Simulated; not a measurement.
Consider FeI2 (1T sheet).

The cell holds 3 atoms: 1 Fe and 2 I. Cell: a = 3.790 Å, b = 3.790 Å, c = 30.583 Å, α = 90.0°, β = 90.0°, γ = 120.0°. Vacuum lies along c.

```
Fe I
1.0
     0.00000    2.67962    2.67962
     2.67962   -2.67962    0.00000
    17.65698   17.65698  -17.65698
Fe I
1 2
Cartesian
  5.5978 5.5978 -5.5978
  8.1680 5.4884 -5.4884
  5.7072 5.7072 -3.0276
```

The structure was relaxed with PBEsol. The structure was generated from a model, not taken from a measurement. The runs that relaxed it are not among those shown. The program's search for lower electronic states was switched off, so nothing shows that the state found is the lowest. Spin-orbit coupling is left out unless a run names it. PAW set soft_2, made with PBE.

A constrained-RPA run (non-magnetic PBEsol; Fe t2g + anion p, bands v9 to v1, 6×6×1 mesh, medium accuracy) builds 9 functions on bands 6.6 eV wide, with 18.0 electrons in the window. The bare on-site interaction is 19.1 eV and the bare J 0.67 eV.

What U and J survive the screening?

On the Fe t2g shell, U = 2.35 eV (12 % of the bare value), U′ = 1.47 eV, J = 0.42 eV.

The parent state is non-magnetic and the interaction static (zero frequency); U depends on the window and the orbitals, so it belongs to this model alone. A window that holds the anion p bands defines a model with explicit ligands; its U belongs to that model and is not the U of DFT+U.

Measured cost: 12 min on 8 threads of Arm Neoverse V1, shared host (SCF and constrained RPA, PBEsol, FeI2, 3 atoms, k-mesh 6×6×1, cutoff 420 eV, screening k-mesh 6×6×1).

[Paths, hosts, dates, memory and timing lines, banners, echoed tables and standing remarks are left out of the program output.]

[Logs are printed without paths, hosts, clocks, repeated set-up lines and the standing remarks that a program may print on its own settings, such as how far it seeks lower states.]

[Runs of the session that timed out or met a known fault of the program may be left out.]

[Hosts, paths, dates, database ids (printed as entryN), source tags and the programs' standing remarks are cut or masked in the printed files.]
